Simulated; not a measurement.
# Surface bands of Pt(100), 13 layers

Wanted: the surface levels of Pt(100), 13 layers, and its levels against the vacuum.

Program: an electronic-structure code. Level of theory: plane-wave DFT, PBE, built-in PAW, in the first sound run; inputs show where later runs differ. Results are calculated unless marked as measured.

**1. Set-up**

The cell holds 13 atoms: 13 Pt. Its edges and angles: a = 2.772 Å, b = 2.772 Å, c = 41.520 Å, α = 90.0°, β = 90.0°, γ = 90.0°. Vacuum lies along c.

**2. Relaxation**

The structure is relaxed first, because levels and dipoles at a surface follow the positions of the outer atoms.

File input.yaml:

```yaml
crystal:
  lattice:
    - [2.7718585823, 0.0, 0.0]
    - [0.0, 2.7718585823, 0.0]
    - [0.0, 0.0, 41.52]
  atoms:
    - { symbol: Pt, position: [0.0, 0.0, 0.2167630058] }
    - { symbol: Pt, position: [0.5, 0.5, 0.2639691715] }
    - { symbol: Pt, position: [0.0, 0.0, 0.3111753372] }
    - { symbol: Pt, position: [0.5, 0.5, 0.3583815029] }
    - { symbol: Pt, position: [0.0, 0.0, 0.4055876686] }
    - { symbol: Pt, position: [0.5, 0.5, 0.4527938343] }
    - { symbol: Pt, position: [0.0, 0.0, 0.5] }
    - { symbol: Pt, position: [0.5, 0.5, 0.5472061657] }
    - { symbol: Pt, position: [0.0, 0.0, 0.5944123314] }
    - { symbol: Pt, position: [0.5, 0.5, 0.6416184971] }
    - { symbol: Pt, position: [0.0, 0.0, 0.6888246628] }
    - { symbol: Pt, position: [0.5, 0.5, 0.7360308285] }
    - { symbol: Pt, position: [0.0, 0.0, 0.7832369942] }
kpoints:
  mp_grid: { grid: [14, 14, 1] }
hamiltonian:
  xc: pbe
scf:
  occupations: { method: fermi_dirac, width: 0.1 }
  convergence: { dr2_threshold: 1.0e-08 }
efield:
  axis: 3
  dipole_correction: true
  ramp_position: 0.97
  ramp_width: 0.06
relax:
  f_tol: 0.01
  max_steps: 60
  constraints: [{ sites: [3, 4, 5, 6, 7, 8, 9] }]
output:
  write_potential: true
  write_density: true
  volumetric_format: npy
```

Run with:

```
> dft run input.yaml --threads 4 --pin off --max-ram 12288MiB --backend cpu --events-out ev --progress --plain --runs-dir out
```

Numbers of over 12 decimals in the logs are rounded to 6 here.

Log:

```text
Engine: dft, x86_64-unknown-linux-gnu
Pseudopotentials: kind: paw
Pseudopotential: Pt, paw, valence charge 18, recommended cutoff 420 eV (normal), Pt.paw
Functional definition: PBE
  parameter kappa = 0.804
  parameter beta = 0.066725
  exchange = pbe_x(kappa = kappa, mu = beta*pi^2/3)
  correlation = pbe_c(beta = beta)
Crystal: 13 atoms, lattice volume = 319.006 Å³
Basis set: ecut = 420 eV, 6335 PW (Γ), exchange–correlation on 40×40×576 points (8 copies of the dense FFT grid, shifted against one another)
Bands: 141, of which v1, the nominal top of the filled ones, is band 117 counted from 1 (116 counted from 0)
Symmetry: 8 space group operations
k-points: 36 of 196
Non-local potential: Pt, projectors of the file, l = 0: 3, l = 1: 2, l = 2: 2, l = 3: 1
PAW form: soft (Blöchl's): semilocal exchange-correlation on the pseudo side does not see the compensation charge
PAW one-centre angular grid: Pt, 590 points (default); XC on 64 Gauss nodes
Initial density: superposition of atomic densities (neutral atoms: chi_scale 0, normalization atom), corrected by the library's trained network
Initial wavefunctions: pseudopotential atomic-orbital guess
Functional: x = pbe(κ = 0.804, μ = 0.219515), c = pbe(β = 0.066725)
SCF iter   1: F=—  HF=-162797.936482 eV  |F-HF|=—  |Δ(HF+E_count)|=         —  Δρ=2.01e-2  dr2=6.45e1  ethr=1.77e-3  p=0.000 e·Å  D=6.21e-13 V/Å  ΔV_dip=-0.00 eV  dr2_dipole=1.80e-6  V_vac-E_F(+/−)=4.94/4.94 eV  ⟨swp⟩=7.3  Hψ=20874  notcnv=0  defer=135
efield: sawtooth ramp at fractional position 0.9700 (set: `efield.ramp_position`, or a place that a band, a saddle search or an elastic batch's reference lends), width 0.0600; the density the first Hamiltonian is built on has a dipole p = 0.000 e·Å; the dipole correction subtracts the counter field D = 6.21e-13 V/Å, which shifts the + side's vacuum level by -0.00 eV against the − side's; the planar-averaged density in the ramp window peaks in size at 6.3e-6 e/Å³
preconditioner: auto → LDOS  [metal: Δε(μ)=0.003 eV  Ē_g=8.090 eV  σ=0.100 eV  W_gap=0.01  n_scr=102 (ndim 8)  ℏωp=23.7 eV  f_vac=0.361  D(μ)=21.41/eV (n_scr^D=262)  β→1.0]
SCF iter   2: F=—  HF=-162797.654735 eV  |F-HF|=—  |Δ(HF+E_count)|=   2.82e-1  Δρ=3.74e-3  dr2=3.03e-1  ethr=1.77e-3  p=0.000 e·Å  D=2.10e-5 V/Å  ΔV_dip=-0.00 eV  dr2_dipole=1.15e-5  V_vac-E_F(+/−)=5.73/5.73 eV  ⟨swp⟩=1.7  Hψ=5981  notcnv=0  defer=235
SCF iter   3: F=—  HF=-162797.657980 eV  |F-HF|=—  |Δ(HF+E_count)|=   3.24e-3  Δρ=1.86e-3  dr2=6.16e-2  ethr=1.30e-4  p=-0.000 e·Å  D=-7.80e-7 V/Å  ΔV_dip=0.00 eV  dr2_dipole=1.93e-7  V_vac-E_F(+/−)=5.58/5.58 eV  ⟨swp⟩=2.0  Hψ=6828  notcnv=0  defer=261
SCF iter   4: F=—  HF=-162797.652401 eV  |F-HF|=—  |Δ(HF+E_count)|=   5.58e-3  Δρ=7.46e-4  dr2=1.05e-2  ethr=2.63e-5  p=0.000 e·Å  D=3.57e-6 V/Å  ΔV_dip=-0.00 eV  dr2_dipole=2.13e-7  V_vac-E_F(+/−)=5.67/5.67 eV  ⟨swp⟩=2.1  Hψ=6926  notcnv=0  defer=261
SCF iter   5: F=—  HF=-162797.652164 eV  |F-HF|=—  |Δ(HF+E_count)|=   2.37e-4  Δρ=3.27e-4  dr2=1.33e-3  ethr=4.49e-6  p=0.000 e·Å  D=5.83e-7 V/Å  ΔV_dip=-0.00 eV  dr2_dipole=9.46e-11  V_vac-E_F(+/−)=5.67/5.67 eV  ⟨swp⟩=2.0  Hψ=6849  notcnv=0  defer=261
SCF iter   6: F=—  HF=-162797.652085 eV  |F-HF|=—  |Δ(HF+E_count)|=   7.89e-5  Δρ=1.28e-4  dr2=2.16e-4  ethr=5.68e-7  p=-0.000 e·Å  D=-3.67e-7 V/Å  ΔV_dip=0.00 eV  dr2_dipole=1.11e-8  V_vac-E_F(+/−)=5.68/5.68 eV  ⟨swp⟩=2.1  Hψ=6899  notcnv=0  defer=261
SCF iter   7: F=—  HF=-162797.652094 eV  |F-HF|=—  |Δ(HF+E_count)|=   8.76e-6  Δρ=5.76e-5  dr2=3.95e-5  ethr=9.25e-8  p=-0.000 e·Å  D=-4.31e-8 V/Å  ΔV_dip=0.00 eV  dr2_dipole=1.02e-10  V_vac-E_F(+/−)=5.68/5.68 eV  ⟨swp⟩=2.0  Hψ=6768  notcnv=0  defer=261
SCF iter   8: F=—  HF=-162797.652111 eV  |F-HF|=—  |Δ(HF+E_count)|=   1.72e-5  Δρ=2.79e-5  dr2=1.10e-5  ethr=1.69e-8  p=0.000 e·Å  D=4.35e-9 V/Å  ΔV_dip=-0.00 eV  dr2_dipole=3.46e-11  V_vac-E_F(+/−)=5.68/5.68 eV  ⟨swp⟩=1.6  Hψ=5333  notcnv=0  defer=261
SCF iter   9: F=—  HF=-162797.652032 eV  |F-HF|=—  |Δ(HF+E_count)|=   7.95e-5  Δρ=9.51e-6  dr2=6.44e-7  ethr=4.71e-9  p=-0.000 e·Å  D=-4.55e-8 V/Å  ΔV_dip=0.00 eV  dr2_dipole=2.29e-13  V_vac-E_F(+/−)=5.68/5.68 eV  ⟨swp⟩=2.0  Hψ=6119  notcnv=0  defer=250
SCF iter  10: F=—  HF=-162797.652032 eV  |F-HF|=—  |Δ(HF+E_count)|=   3.33e-8  Δρ=4.62e-6  dr2=1.96e-7  ethr=2.75e-10  p=0.000 e·Å  D=2.56e-9 V/Å  ΔV_dip=-0.00 eV  dr2_dipole=3.64e-13  V_vac-E_F(+/−)=5.68/5.68 eV  ⟨swp⟩=2.3  Hψ=7435  notcnv=0  defer=250
SCF iter  11: F=—  HF=-162797.652032 eV  |F-HF|=—  |Δ(HF+E_count)|=   1.80e-7  Δρ=2.47e-6  dr2=5.62e-8  ethr=8.37e-11  p=-0.000 e·Å  D=-5.17e-9 V/Å  ΔV_dip=0.00 eV  dr2_dipole=8.88e-13  V_vac-E_F(+/−)=5.68/5.68 eV  ⟨swp⟩=2.1  Hψ=7126  notcnv=0  defer=250
SCF iter  12: F=—  HF=-162797.652032 eV  |F-HF|=—  |Δ(HF+E_count)|=   1.33e-8  Δρ=1.10e-6  dr2=1.11e-8  ethr=2.40e-11  p=-0.000 e·Å  D=-2.60e-9 V/Å  ΔV_dip=0.00 eV  dr2_dipole=4.28e-13  V_vac-E_F(+/−)=5.68/5.68 eV  ⟨swp⟩=2.1  Hψ=6838  notcnv=0  defer=250
SCF iter  13: F=-162797.652032 eV  HF=-162797.652032 eV  |F-HF|=3.38e-9  |Δ(HF+E_count)|=   4.13e-9  Δρ=4.42e-7  dr2=1.15e-9  ethr=4.27e-12  p=-0.000 e·Å  D=-5.95e-9 V/Å  ΔV_dip=0.00 eV  dr2_dipole=4.21e-16  V_vac-E_F(+/−)=5.68/5.68 eV  ⟨swp⟩=9.1  Hψ=32137  notcnv=0
SCF 1 converged in 13 iterations: F = -162797.652032 eV  dr2 = 1.15e-9
  greatest PAW one-centre occupation: 1.000 electrons in one spin orbital (limit 2), on the Pt atom at site 2 (counted from 0), in its partial waves of l = 0
relax step   1: F+E_penalty+E_count = -162797.65203200 eV  Δ(F+E_penalty+E_count) = +0.000e0 eV  max|allowed force component| = 3.005e-1 eV/Å  Δτ_max = 0.0000 Å  (13 SCF iters, accepted)
Initial density: handed on by an earlier stage of this run
Initial wavefunctions: those handed on with the density
iter 1 solved again at ethr=4.09e-4 eV; its pass at ethr=3.10e-3 eV (dr2=9.56e-1 eV) is discarded
SCF iter   1: F=—  HF=-162797.780213 eV  |F-HF|=—  |Δ(HF+E_count)|=         —  Δρ=1.42e-2  dr2=9.59e-1  ethr=4.09e-4  p=-0.000 e·Å  D=-5.95e-9 V/Å  ΔV_dip=0.00 eV  dr2_dipole=1.42e-10  V_vac-E_F(+/−)=5.70/5.70 eV  ⟨swp⟩=1.5  Hψ=20357  notcnv=0  defer=254
efield: sawtooth ramp at fractional position 0.9700 (set: `efield.ramp_position`, or a place that a band, a saddle search or an elastic batch's reference lends), width 0.0600; the density the first Hamiltonian is built on has a dipole p = -0.000 e·Å; the dipole correction subtracts the counter field D = -5.95e-9 V/Å, which shifts the + side's vacuum level by +0.00 eV against the − side's; the planar-averaged density in the ramp window peaks in size at 1.3e-6 e/Å³
[...]
efield: sawtooth ramp at fractional position 0.9700 (set: `efield.ramp_position`, or a place that a band, a saddle search or an elastic batch's reference lends), width 0.0600; the density the first Hamiltonian is built on has a dipole p = -0.000 e·Å; the dipole correction subtracts the counter field D = -4.02e-10 V/Å, which shifts the + side's vacuum level by +0.00 eV against the − side's; the planar-averaged density in the ramp window peaks in size at 1.5e-6 e/Å³
preconditioner: auto → LDOS  [metal: Δε(μ)=0.001 eV  Ē_g=8.098 eV  σ=0.100 eV  W_gap=0.00  n_scr=102 (ndim 8)  ℏωp=23.7 eV  f_vac=0.354  D(μ)=23.08/eV (n_scr^D=286)  β→1.0]
SCF iter   2: F=—  HF=-162797.717724 eV  |F-HF|=—  |Δ(HF+E_count)|=   5.43e-3  Δρ=2.10e-3  dr2=4.03e-2  ethr=2.15e-4  p=0.000 e·Å  D=1.18e-7 V/Å  ΔV_dip=-0.00 eV  dr2_dipole=4.31e-14  V_vac-E_F(+/−)=5.74/5.74 eV  ⟨swp⟩=2.0  Hψ=6889  notcnv=0  defer=335
SCF iter   3: F=—  HF=-162797.713819 eV  |F-HF|=—  |Δ(HF+E_count)|=   3.90e-3  Δρ=1.49e-3  dr2=1.72e-2  ethr=1.72e-5  p=-0.000 e·Å  D=-1.90e-7 V/Å  ΔV_dip=0.00 eV  dr2_dipole=6.55e-11  V_vac-E_F(+/−)=5.64/5.64 eV  ⟨swp⟩=3.0  Hψ=9050  notcnv=0  defer=335
SCF iter   4: F=—  HF=-162797.710856 eV  |F-HF|=—  |Δ(HF+E_count)|=   2.96e-3  Δρ=1.76e-4  dr2=2.80e-4  ethr=7.35e-6  p=-0.000 e·Å  D=-3.75e-8 V/Å  ΔV_dip=0.00 eV  dr2_dipole=7.30e-15  V_vac-E_F(+/−)=5.69/5.69 eV  ⟨swp⟩=2.0  Hψ=7369  notcnv=0  defer=335
SCF iter   5: F=—  HF=-162797.710822 eV  |F-HF|=—  |Δ(HF+E_count)|=   3.32e-5  Δρ=9.75e-5  dr2=8.13e-5  ethr=1.20e-7  p=-0.000 e·Å  D=-2.10e-8 V/Å  ΔV_dip=0.00 eV  dr2_dipole=6.68e-12  V_vac-E_F(+/−)=5.69/5.69 eV  ⟨swp⟩=2.9  Hψ=7612  notcnv=0  defer=335
SCF iter   6: F=—  HF=-162797.710823 eV  |F-HF|=—  |Δ(HF+E_count)|=   1.02e-6  Δρ=5.12e-5  dr2=2.93e-5  ethr=3.48e-8  p=-0.000 e·Å  D=-4.00e-9 V/Å  ΔV_dip=0.00 eV  dr2_dipole=3.59e-13  V_vac-E_F(+/−)=5.69/5.69 eV  ⟨swp⟩=1.6  Hψ=5017  notcnv=0  defer=335
SCF iter   7: F=—  HF=-162797.710817 eV  |F-HF|=—  |Δ(HF+E_count)|=   6.53e-6  Δρ=2.28e-5  dr2=5.03e-6  ethr=1.25e-8  p=0.000 e·Å  D=7.49e-9 V/Å  ΔV_dip=-0.00 eV  dr2_dipole=4.52e-13  V_vac-E_F(+/−)=5.69/5.69 eV  ⟨swp⟩=1.2  Hψ=4754  notcnv=0  defer=335
SCF iter   8: F=—  HF=-162797.710751 eV  |F-HF|=—  |Δ(HF+E_count)|=   6.62e-5  Δρ=5.71e-6  dr2=5.15e-7  ethr=2.15e-9  p=0.000 e·Å  D=4.90e-9 V/Å  ΔV_dip=-0.00 eV  dr2_dipole=1.12e-11  V_vac-E_F(+/−)=5.69/5.69 eV  ⟨swp⟩=1.9  Hψ=6172  notcnv=0  defer=333
SCF iter   9: F=—  HF=-162797.710751 eV  |F-HF|=—  |Δ(HF+E_count)|=   1.12e-7  Δρ=2.43e-6  dr2=1.12e-7  ethr=2.20e-10  p=-0.000 e·Å  D=-5.16e-9 V/Å  ΔV_dip=0.00 eV  dr2_dipole=1.50e-12  V_vac-E_F(+/−)=5.69/5.69 eV  ⟨swp⟩=2.0  Hψ=6668  notcnv=0  defer=333
SCF iter  10: F=—  HF=-162797.710751 eV  |F-HF|=—  |Δ(HF+E_count)|=   4.63e-8  Δρ=1.43e-6  dr2=2.54e-8  ethr=4.77e-11  p=-0.000 e·Å  D=-1.98e-10 V/Å  ΔV_dip=0.00 eV  dr2_dipole=4.28e-13  V_vac-E_F(+/−)=5.69/5.69 eV  ⟨swp⟩=2.1  Hψ=6628  notcnv=0  defer=333
SCF iter  11: F=-162797.710751 eV  HF=-162797.710751 eV  |F-HF|=1.16e-9  |Δ(HF+E_count)|=   9.66e-9  Δρ=5.45e-7  dr2=3.69e-9  ethr=4.27e-12  p=-0.000 e·Å  D=-6.50e-9 V/Å  ΔV_dip=0.00 eV  dr2_dipole=1.18e-13  V_vac-E_F(+/−)=5.69/5.69 eV  ⟨swp⟩=9.5  Hψ=32908  notcnv=0
SCF 3 converged in 11 iterations: F = -162797.710751 eV  dr2 = 3.69e-9
  greatest PAW one-centre occupation: 1.000 electrons in one spin orbital (limit 2), on the Pt atom at site 6 (counted from 0), in its partial waves of l = 0
relax step   3: F+E_penalty+E_count = -162797.71075089 eV  Δ(F+E_penalty+E_count) = -1.065e-2 eV  max|allowed force component| = 8.486e-3 eV/Å  Δτ_max = 0.0622 Å  (11 SCF iters, accepted)
NSCF: frozen V_eff on 36 k-points
the band table was solved once a step of the walk had ended and its energy, with any forces and stress, was formed, with the checks that follow a solve (23676 applications of the Hamiltonian). They found nothing against the state; the energy, forces and stress were not computed again (output.eigenvalues in the input reference)
WARN: The output density's exchange-correlation potential varies sharply where the density is thin. Do not read a vacuum level from v_tot or v_xc, or from such a field of the output density. On a cell that repeats whose density bears no net charge and no dipole along the vacuum's axis use v_es (v_loc + v_h of the components); under efield.dipole_correction with no amplitude use v_es + v_field, which holds any externa [...]
SCF converged after 11 iterations
Free energy (F): -162797.710751 eV
Harris-Foulkes:  -162797.710751 eV  (|F-HF|=1.16e-9)
Internal energy: -162796.978044 eV  (E = F + TS)
E sigma→0 (E₀):  -162797.344398 eV
Entropy (-TS):   -0.732706 eV (-56.362 meV/atom)
Fermi energy:    12.155631 eV
Dipole field:    D = 0.000000 V/Å  (p = 0.000001 e·Å, saw-weighted, corrected)
Work function:   Φ+ = 5.6886 eV   Φ− = 5.6886 eV
Levels:          The Fermi level and band energies are counted from a zero that moves with the ramp; work functions are not
--- Per-component energies (eV) ---
  E_band       = -4260.627752
  E_kinetic    = 8288.939978
  E_local      = -669078.871693  (includes V_loc(G=0)·N_el)
  E_nonlocal   = 2599.330597
  E_hartree    = 330807.832943
  E_xc         = -3401.897040
  E_vxc        = -3935.115488  (∫ρ·V_xc dr)
  E_paw        = -122902.288280  (= ΣΔE_a)
  E_vpaw       = -3750.550809  (= ΣTr[D̂ρ^β])
  E_aug_tail   = 0.002675  (compensation charges beyond the density's cutoff)
  E_efield     = 0.000000  (sawtooth field / dipole correction)
  E_vefield    = 0.000000  (∫n·V_field dr)
  E_ewald      = 290889.972776
  E_smearing   = -0.732706  (= −TS)
  E_closure    = -0.000000  (closes the sum)
  Σ components = -162797.710751   (vs F -162797.710751, Δ=0.00e0)
--- Forces (eV/Å), atoms counted from 1 ---
  atom   1  Pt    -0.00000000     0.00000000    -0.00200939
  atom   2  Pt     0.00000000     0.00000000    -0.00848590
  atom   3  Pt    -0.00000000     0.00000000    -0.00410118
  atom   4  Pt    -0.00000000     0.00000000    -0.47871008
  atom   5  Pt    -0.00000000     0.00000000    -0.02887084
  atom   6  Pt     0.00000000     0.00000000    -0.00469438
  atom   7  Pt     0.00000000     0.00000000    -0.00000005
  atom   8  Pt    -0.00000000     0.00000000     0.00469438
  atom   9  Pt     0.00000000     0.00000000     0.02887085
  atom  10  Pt    -0.00000000     0.00000000     0.47870992
  atom  11  Pt    -0.00000000     0.00000000     0.00410123
  atom  12  Pt     0.00000000     0.00000000     0.00848593
  atom  13  Pt     0.00000000     0.00000000     0.00200947
  max |Σ_I F_I| component: 5.17e-8 eV/Å
--- Band table (eV; the first three rows and the last of 36) ---
  k-point 0: bands = [... 113 lower, 11.6531, 11.7689, 11.7689, 11.7952, 11.8302, 11.9965, 12.1096, 12.1497, ... 20 higher]
  k-point 1: bands = [... 113 lower, 11.4221, 11.6102, 11.6738, 11.7506, 11.8398, 11.8702, 11.9099, 12.0916, ... 20 higher]
  k-point 2: bands = [... 113 lower, 11.2079, 11.4778, 11.5117, 11.5159, 11.7508, 11.8807, 11.9839, 12.1208, ... 20 higher]
  k-point 35: bands = [... 113 lower, 12.7538, 12.7538, 13.2800, 13.2800, 14.3605, 14.3605, 15.2537, 15.2537, ... 20 higher]
--- Relaxed structure (3 steps of the walk, 3 accepted, 0 SCFs on fresh bases) ---
  F+E_penalty+E_count = -162797.71075089 eV   max|allowed force component| = 8.486e-3 eV/Å
  atoms:
    - { symbol: Pt, position: [0, 0.0, 0.213550] }
    - { symbol: Pt, position: [0.5, 0.5, 0.261033] }
    - { symbol: Pt, position: [0, 0.0, 0.309530] }
    - { symbol: Pt, position: [0.5, 0.5, 0.358382] }
    - { symbol: Pt, position: [0.0, 0.0, 0.4055876686] }
    - { symbol: Pt, position: [0.5, 0.5, 0.4527938343] }
    - { symbol: Pt, position: [0.0, 0.0, 0.5] }
    - { symbol: Pt, position: [0.5, 0.5, 0.547206] }
    - { symbol: Pt, position: [0.0, 0.0, 0.5944123314] }
    - { symbol: Pt, position: [0.5, 0.5, 0.6416184971] }
    - { symbol: Pt, position: [0, 0.0, 0.690470] }
    - { symbol: Pt, position: [0.5, 0.5, 0.738967] }
    - { symbol: Pt, position: [0, 0.0, 0.786450] }
```

Wall time 1.9 min (4 threads of Intel Xeon Platinum 8375C at 2.90GHz (Ice Lake), shared host); peak memory 1.9 GiB.

Step by step:

```csv
step,energy less that of the first step (eV),largest force component (eV/Å)
1,0.0000,0.3005
2,-0.0481,0.1599
3,-0.0587,0.0085
```

Forces are held to the 8 operations that the run works with; a distortion that breaks them can't arise in this run.

The atoms that moved most (Å):

| atom | dx | dy | dz | length |
| --- | --- | --- | --- | --- |
| Pt1 | 0.000 | 0.000 | -0.133 | 0.133 |
| Pt13 | 0.000 | 0.000 | 0.133 | 0.133 |
| Pt2 | 0.000 | 0.000 | -0.122 | 0.122 |
| Pt12 | 0.000 | 0.000 | 0.122 | 0.122 |
| Pt3 | 0.000 | 0.000 | -0.068 | 0.068 |
| Pt11 | 0.000 | 0.000 | 0.068 | 0.068 |

This step gave:

```
energy at zero smearing   : -162797.3444 eV
work function, upper face : 5.689 eV
```

The relaxation took 3 steps and lowered the energy by 0.059 eV; the largest force on the free atoms ends at 0.0085 eV/Å.

The work function of the upper face is 5.69 eV.

[end of part 1 of 3]

[Logs are printed without paths, hosts, clocks, repeated set-up lines and the standing remarks that a program may print on its own settings, such as how far it seeks lower states.]

[Hosts, paths, dates, database ids (printed as entryN), source tags and the programs' standing remarks are cut or masked in the printed files.]

[Maps of the electrostatic potential energy from the program leave out the sawtooth potential of an applied field or a dipole correction, so their vacuum need not be flat; planar profiles and work functions include it.]
